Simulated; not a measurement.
# Hf2CCl2 MXene monolayer in a perpendicular field, part 3 of 3

Aim: how the Hf2CCl2 MXene monolayer screens a field along its normal, and what the field does to its bands. A positive field points along +c.

Plane-wave DFT, PBE-D3(BJ), built-in PAW (the session's first sound run).

So far. Step 7 (Atoms held, field -0.3 V/Å): The dipole is -0.117 e·Å. Step 8 (Response, atoms held): The induced dipole is that of a conductor 7.15 Å thick.

### 9. With spin-orbit coupling, k-mesh 12×12×1

This step: plane-wave DFT, PBE, fully relativistic PAW with spin-orbit coupling.

Heavy atoms split their bands by spin-orbit coupling, so this run uses fully relativistic files and two-component states.

input.yaml

```yaml
crystal:
  lattice:
    - [3.3785808906, 0.0, 0.0]
    - [-1.6892904453, 2.92593688, 0.0]
    - [0.0, 0.0, 23.9180085984]
  atoms:
    - { symbol: Cl, position: [0.3333333333, 0.6666666667, 0.3762855073] }
    - { symbol: Hf, position: [0.6666666667, 0.3333333333, 0.4510886464] }
    - { symbol: C, position: [0.0, 0.0, 0.5] }
    - { symbol: Hf, position: [0.3333333333, 0.6666666667, 0.5489113536] }
    - { symbol: Cl, position: [0.6666666667, 0.3333333333, 0.6237144927] }
kpoints:
  mp_grid: { grid: [12, 12, 1] }
  band_path: { path: [[0, 0, 0], [0.12, 0, 0]], npoints: 24 }
hamiltonian:
  xc: pbe
  pseudopotentials: { kind: paw_fr }
magnetization:
  noncollinear: true
  spin_orbit: true
scf:
  occupations: { method: fermi_dirac, width: 0.05 }
  convergence: { dr2_threshold: 1.0e-09 }
efield:
  axis: 3
  dipole_correction: true
  ramp_position: 0.97
  ramp_width: 0.06
  amplitude: 0
output:
  write_potential: true
  write_density: true
  volumetric_format: npy
```

Run with:

```
$ dft run input.yaml --threads 4 --pin off --max-ram 6144MiB --backend cpu --events-out ev --progress --plain --runs-dir out
```

Numbers of over 12 decimals in the logs are rounded to 6 here.

The log of the run:

```text
[...]
non-collinear run that drives no moment, with spin-orbit: no starting moment large enough to seed its density (crystal.atoms[].spin), no starting occupations that ask for one, no magnetisation constraint and no magnetic field, so the semilocal B_xc is pinned to zero
Crystal: 5 atoms, lattice volume = 236.442 Å³
Basis set: ecut = 420 eV, 4639 PW (Γ)
Bands: 84, of which v1, the nominal top of the filled ones, is band 70 counted from 1 (69 counted from 0)
Symmetry: 6 space group operations + 6 with time reversal
k-points: 19 of 144 (time reversal used)
Projection manifold: j_resolved (fully-relativistic pseudo-atomic orbitals)
[...]
SCF iter   1: F=—  HF=-33901.296330 eV  |F-HF|=—  |Δ(HF+E_count)|=         —  Δρ=5.58e-2  dr2=1.82e1  dr2_m=0.00e0 (ungated)  ethr=3.10e-3  |M|=0.00e0 ∫|m|=0.00e0 μB  |m|>n=0.0e0 m-floor=0.0e0 τ_xc=0.0e0  β_m=1.00  p=0.000 e·Å  D=1.37e-13 V/Å  ΔV_dip=-0.00 eV  dr2_dipole=2.69e-8  V_vac-E_F(+/−)=6.56/6.56 eV  ⟨swp⟩=7.9  Hψ=8005  notcnv=0  defer=10
[...]
spin=Noncollinear: LDOS preconditioning applied to the charge; magnetization (m_x, m_y, m_z) channels mix plain (no charge-response kernel on spin).
SCF iter   2: F=—  HF=-33916.378189 eV  |F-HF|=—  |Δ(HF+E_count)|=    1.51e1  Δρ=1.20e-1  dr2=2.30e2  dr2_m=0.00e0 (ungated)  ethr=3.10e-3  |M|=0.00e0 ∫|m|=0.00e0 μB  |m|>n=0.0e0 m-floor=0.0e0 τ_xc=0.0e0  β_m=0.53  p=0.000 e·Å  D=2.77e-5 V/Å  ΔV_dip=-0.00 eV  dr2_dipole=1.20e-4  V_vac-E_F(+/−)=-0.93/-0.92 eV  ⟨swp⟩=15.9  Hψ=9657  notcnv=0  defer=105  recentre
[...]
SCF iter  14: F=-33897.142369 eV  HF=-33897.142369 eV  |F-HF|=3.13e-10  |Δ(HF+E_count)|=   3.09e-9  Δρ=4.23e-7  dr2=3.99e-10  dr2_m=0.00e0 (ungated)  ethr=1.43e-12  |M|=0.00e0 ∫|m|=0.00e0 μB  |m|>n=0.0e0 m-floor=0.0e0 τ_xc=0.0e0  p=0.000 e·Å  D=9.91e-7 V/Å  ΔV_dip=-0.00 eV  dr2_dipole=1.34e-11  V_vac-E_F(+/−)=3.88/3.88 eV  ⟨swp⟩=17.9  Hψ=9117  notcnv=0
SCF 1 converged in 14 iterations: F = -33897.142369 eV  dr2 = 3.99e-10
[...]
SCF converged after 14 iterations
Magnetization: |M| = 0.0000 μB,  M = (+0.0000, +0.0000, +0.0000) μB
Absolute magnetization: 0.0000 μB (∫|m|)
  site 0: m = (+0.0000, +0.0000, +0.0000) μB, |m| = 0.0000 μB  (R = 1.09 Å)
  site 1: m = (+0.0000, +0.0000, +0.0000) μB, |m| = 0.0000 μB  (R = 0.94 Å)
  site 2: m = (+0.0000, +0.0000, +0.0000) μB, |m| = 0.0000 μB  (R = 0.94 Å)
  site 3: m = (+0.0000, +0.0000, +0.0000) μB, |m| = 0.0000 μB  (R = 0.94 Å)
  site 4: m = (+0.0000, +0.0000, +0.0000) μB, |m| = 0.0000 μB  (R = 1.09 Å)
Free energy (F): -33897.142369 eV
[...]
Internal energy: -33897.135670 eV  (E = F + TS)
E sigma→0 (E₀):  -33897.139020 eV
Entropy (-TS):   -0.006700 eV (-1.340 meV/atom)
Fermi energy:    2.971135 eV
Dipole field:    D = -0.000004 V/Å  (p = -0.000005 e·Å, saw-weighted, corrected)
Work function:   Φ+ = 3.8829 eV   Φ− = 3.8828 eV
[...]
--- Band table (eV; the first three rows and the last of 19) ---
  k-point 0: bands = [... 66 lower, 0.0308, 0.0308, 2.9841, 2.9841, 3.0576, 3.0576, 3.6830, 3.6830, ... 10 higher]
  k-point 1: bands = [... 66 lower, -0.0728, -0.0728, 2.7823, 2.7823, 3.1880, 3.1880, 3.7257, 3.7257, ... 10 higher]
  k-point 2: bands = [... 66 lower, -0.2157, -0.2157, 2.2158, 2.2158, 3.6113, 3.6113, 3.8885, 3.8885, ... 10 higher]
  k-point 18: bands = [... 66 lower, -0.3394, -0.3394, 3.5196, 3.5196, 3.8763, 3.8763, 4.0301, 4.0301, ... 10 higher]
```

Elapsed: 68 s, on 4 threads of Intel Xeon Platinum 8259CL at 2.50GHz (Skylake/Cascade Lake), shared host; peak memory 2.1 GiB.

Numbers from this step:

```yaml
energy_at_zero_smearing: -33897.1390 eV
work_function_upper_face: 3.883 eV
dipole_along_the_normal: -4.63e-6 e·Å
```

Electronic bands along the path, in eV, zero at the Fermi level:

| point | band 67 | band 68 | band 69 | band 70 | band 71 | band 72 | band 73 | band 74 |
| --- | --- | --- | --- | --- | --- | --- | --- | --- |
| Γ | -2.94 | -2.94 | 0.01 | 0.01 | 0.09 | 0.09 | 0.71 | 0.71 |
| halfway | -3.01 | -3.01 | -0.08 | -0.08 | 0.14 | 0.14 | 0.73 | 0.73 |
| end | -3.11 | -3.11 | -0.41 | -0.41 | 0.38 | 0.38 | 0.81 | 0.81 |

The work function of the upper face is 3.88 eV.

### 10. With spin-orbit coupling, k-mesh 12×12×1, field 0.2 V/Å

The same in a field along the normal.

input.yaml, as its differences from that of step 9:

```diff
@@ -28,3 +28,3 @@
   ramp_width: 0.06
-  amplitude: 0
+  amplitude: 0.2
 output:
```

The log of the run:

```text
[...]
Crystal: 5 atoms, lattice volume = 236.442 Å³
Basis set: ecut = 420 eV, 4639 PW (Γ)
Bands: 84, of which v1, the nominal top of the filled ones, is band 70 counted from 1 (69 counted from 0)
Symmetry: 6 space group operations + 6 with time reversal
k-points: 19 of 144 (time reversal used)
[...]
k-point 0: bands = [... 66 lower, 0.0305, 0.0305, 2.9828, 2.9828, 3.0563, 3.0563, 3.6813, 3.6813, ... 10 higher]
  k-point 1: bands = [... 66 lower, -0.0734, -0.0730, 2.7807, 2.7814, 3.1867, 3.1867, 3.7215, 3.7263, ... 10 higher]
  k-point 2: bands = [... 66 lower, -0.2167, -0.2160, 2.2141, 2.2148, 3.6082, 3.6116, 3.8840, 3.8890, ... 10 higher]
  k-point 18: bands = [... 66 lower, -0.3411, -0.3402, 3.5165, 3.5196, 3.8672, 3.8829, 4.0220, 4.0354, ... 10 higher]
[key lines of the parts left out:]
SCF converged after 15 iterations
Magnetization: |M| = 0.0000 μB,  M = (+0.0000, +0.0000, +0.0000) μB
Free energy (F): -33897.150190 eV
Fermi energy:    2.969837 eV
Dipole field:    D = 0.059853 V/Å  (p = 0.078208 e·Å, saw-weighted, corrected)
```

Elapsed: 69 s, on 4 threads; peak memory 2.1 GiB.

This step gave:

- energy at zero smearing: -33897.1468 eV
- dipole along the normal: 0.07821 e·Å

The dipole is 0.0782 e·Å.

### 11. The same run with other settings

This step: plane-wave DFT, PBE-D3(BJ), built-in PAW.

A run with a changed input: it repeats the earlier run at 0.1 V/Å with efield.dipole_correction from true to false and efield.amplitude from 0.1 to -0.1.

input.yaml, the sections that differ from step 10:

```yaml
kpoints:
  mp_grid: { grid: [18, 18, 1] }
  band_path:
    path: [[0, 0, 0], [0.5, 0, 0], [0.33333333, 0.33333333, 0], [0, 0, 0]]
    npoints: 16
hamiltonian:
  xc: pbe
  dispersion: d3bj
scf:
  occupations: { method: fermi_dirac, width: 0.05 }
  convergence: { dr2_threshold: 1.0e-10 }
efield:
  axis: 3
  dipole_correction: false
  ramp_position: 0.97
  ramp_width: 0.06
  amplitude: -0.1
# crystal, output: as in step 10
# magnetization: removed
```

The log of the run:

```text
[...]
Crystal: 5 atoms, lattice volume = 236.442 Å³
Basis set: ecut = 420 eV, 4639 PW (Γ)
Bands: 42, of which v1, the nominal top of the filled ones, is band 35 counted from 1 (34 counted from 0)
Symmetry: 6 space group operations
k-points: 37 of 324 (time reversal used)
[...]
SCF iter   1: F=—  HF=-33861.200249 eV  |F-HF|=—  |Δ(HF+E_count)|=         —  Δρ=3.44e-3  dr2=2.10e-1  ethr=1.77e-3  p=-0.000 e·Å  V_vac-E_F(+/−)=3.19/5.37 eV  ⟨swp⟩=7.3  Hψ=6883  notcnv=0  defer=6
[...]
SCF iter  11: F=-33861.180813 eV  HF=-33861.180813 eV  |F-HF|=2.91e-11  |Δ(HF+E_count)|=  4.80e-10  Δρ=7.93e-8  dr2=1.53e-11  ethr=1.00e-12  p=-0.056 e·Å  V_vac-E_F(+/−)=2.76/4.84 eV  ⟨swp⟩=12.4  Hψ=4475  notcnv=0
SCF 1 converged in 11 iterations: F = -33861.180813 eV  dr2 = 1.53e-11
[...]
SCF converged after 11 iterations
Free energy (F): -33861.180813 eV
[...]
Internal energy: -33861.168253 eV  (E = F + TS)
E sigma→0 (E₀):  -33861.174533 eV
Entropy (-TS):   -0.012560 eV (-2.512 meV/atom)
Fermi energy:    3.038231 eV
Dipole field:    D = -0.042671 V/Å  (p = -0.055757 e·Å, saw-weighted)
Work function:   not extracted (applied field tilts the vacuum); planar V_es + V_field profile in the machine report
[...]
--- Band table (eV; the first three rows and the last of 37) ---
  k-point 0: bands = [... 31 lower, -1.1269, 0.0002, 0.0002, 3.0425, 3.0425, 3.6391, 5.0329, 5.5276, ... 3 higher]
  k-point 1: bands = [... 31 lower, -1.0611, -0.1519, -0.0380, 2.9285, 3.1169, 3.6632, 5.1671, 5.4416, ... 3 higher]
  k-point 2: bands = [... 31 lower, -1.0007, -0.5015, -0.1300, 2.6245, 3.3288, 3.7413, 5.0799, 5.5645, ... 3 higher]
  k-point 36: bands = [... 31 lower, -1.4183, -1.4086, -0.3615, 3.5204, 3.9445, 3.9550, 5.8035, 6.5247, ... 3 higher]
```

The job ended after 15 s (4 threads; peak memory 0.84 GiB; 59 s of CPU time).

| quantity | this run | earlier run | difference |
| --- | --- | --- | --- |
| dipole along the normal (e·Å) | -0.05576 | 0.03908 | -0.095 |

The applied field differs, and the slope found earlier predicts a dipole of -0.0391 e·Å; this run gives -0.0558 e·Å, 0.017 e·Å less.

With the dipole correction off, the periodic images add a field of their own to the typed one.

These numbers are not those of the isolated slab.

### 12. The same run with other settings: efield.amplitude = -0.05

Another changed input: it repeats the earlier run at 0.1 V/Å with efield.amplitude from 0.1 to -0.05.

input.yaml, as its differences from that of step 11:

```diff
@@ -24,6 +24,6 @@
   axis: 3
-  dipole_correction: false
+  dipole_correction: true
   ramp_position: 0.97
   ramp_width: 0.06
-  amplitude: -0.1
+  amplitude: -0.05
 output:
```

The log of the run:

```text
[...]
Crystal: 5 atoms, lattice volume = 236.442 Å³
Basis set: ecut = 420 eV, 4639 PW (Γ)
Bands: 42, of which v1, the nominal top of the filled ones, is band 35 counted from 1 (34 counted from 0)
Symmetry: 6 space group operations
k-points: 37 of 324 (time reversal used)
[...]
SCF iter   1: F=—  HF=-33865.333684 eV  |F-HF|=—  |Δ(HF+E_count)|=         —  Δρ=5.61e-2  dr2=1.82e1  ethr=3.10e-3  p=-0.021 e·Å  D=-1.63e-2 V/Å  ΔV_dip=0.39 eV  dr2_dipole=7.75e-5  V_vac-E_F(+/−)=6.19/6.90 eV  ⟨swp⟩=8.0  Hψ=6675  notcnv=0  defer=6
[...]
SCF iter  15: F=-33861.178514 eV  HF=-33861.178514 eV  |F-HF|=3.93e-10  |Δ(HF+E_count)|=   1.05e-9  Δρ=1.83e-7  dr2=5.12e-11  ethr=1.00e-12  p=-0.020 e·Å  D=-1.50e-2 V/Å  ΔV_dip=0.36 eV  dr2_dipole=7.74e-13  V_vac-E_F(+/−)=3.43/4.17 eV  ⟨swp⟩=16.0  Hψ=7267  notcnv=0
SCF 1 converged in 15 iterations: F = -33861.178514 eV  dr2 = 5.12e-11
[...]
SCF converged after 15 iterations
Free energy (F): -33861.178514 eV
[...]
Internal energy: -33861.165954 eV  (E = F + TS)
E sigma→0 (E₀):  -33861.172234 eV
Entropy (-TS):   -0.012560 eV (-2.512 meV/atom)
Fermi energy:    3.038844 eV
Dipole field:    D = -0.014952 V/Å  (p = -0.019538 e·Å, saw-weighted, corrected)
Work function:   not extracted (applied field tilts the vacuum); planar V_es + V_field profile in the machine report
[...]
--- Band table (eV; the first three rows and the last of 37) ---
  k-point 0: bands = [... 31 lower, -1.1268, 0.0004, 0.0004, 3.0431, 3.0431, 3.6398, 5.0345, 5.5282, ... 3 higher]
  k-point 1: bands = [... 31 lower, -1.0612, -0.1517, -0.0378, 2.9291, 3.1174, 3.6640, 5.1678, 5.4524, ... 3 higher]
  k-point 2: bands = [... 31 lower, -1.0008, -0.5012, -0.1298, 2.6251, 3.3294, 3.7422, 5.0829, 5.5650, ... 3 higher]
  k-point 36: bands = [... 31 lower, -1.4147, -1.4113, -0.3609, 3.5211, 3.9485, 3.9522, 5.8042, 6.5254, ... 3 higher]
```

The job ended after 18 s (4 threads; peak memory 0.81 GiB; 70 s of CPU time).

Numbers from this step:

```yaml
energy_at_zero_smearing: -33861.1722 eV
dipole_along_the_normal: -0.01954 e·Å
```

Electronic bands along the path, in eV, zero at the Fermi level:

| point | band 32 | band 33 | band 34 | band 35 | band 36 | band 37 | band 38 | band 39 |
| --- | --- | --- | --- | --- | --- | --- | --- | --- |
| Γ | -4.17 | -3.04 | -3.04 | 0.00 | 0.00 | 0.60 | 2.00 | 2.49 |
| halfway | -4.10 | -3.94 | -3.33 | -1.46 | 1.04 | 1.27 | 2.07 | 2.58 |
| M | -4.73 | -3.48 | -3.20 | -2.42 | 2.29 | 2.97 | 3.25 | 3.42 |
| halfway | -4.64 | -3.97 | -3.44 | -1.24 | 1.71 | 2.34 | 2.72 | 3.46 |
| K | -4.45 | -4.45 | -3.40 | 0.48 | 0.91 | 0.91 | 2.77 | 3.49 |
| halfway | -4.18 | -3.90 | -3.66 | -0.88 | -0.02 | 2.01 | 2.62 | 2.66 |
| Γ | -4.17 | -3.04 | -3.04 | 0.00 | 0.00 | 0.60 | 2.00 | 2.49 |

| quantity | this run | earlier run | difference |
| --- | --- | --- | --- |
| dipole along the normal (e·Å) | -0.01954 | 0.03908 | -0.059 |

The applied field differs, and the slope found earlier predicts a dipole of -0.0195 e·Å; this run gives -0.0195 e·Å, in line with it.

### 13. Summary of results

```
gap without field                          : none
work function, upper face                  : 3.81 eV
equivalent conductor thickness, atoms held : 7.15 Å
```

In words: The induced dipole equals that of a perfect conductor 7.15 Å thick, while the outer atoms lie 5.92 Å apart. There is no gap over 0.03 eV, with or without the field. The main runs have no spin polarisation; a magnetic state could lie lower and would change these results. The field series itself is without spin-orbit coupling. The MXene's terminations sit over the metal atoms of its far layer; the site over carbon or nitrogen, which some compounds prefer, was not run.

[Logs are printed without paths, hosts, clocks, repeated set-up lines and the standing remarks that a program may print on its own settings, such as how far it seeks lower states.]

[Hosts, paths, dates, database ids (printed as entryN), source tags and the programs' standing remarks are cut or masked in the printed files.]

[Maps of the electrostatic potential energy from the program leave out the sawtooth potential of an applied field or a dipole correction, so their vacuum need not be flat; planar profiles and work functions include it.]
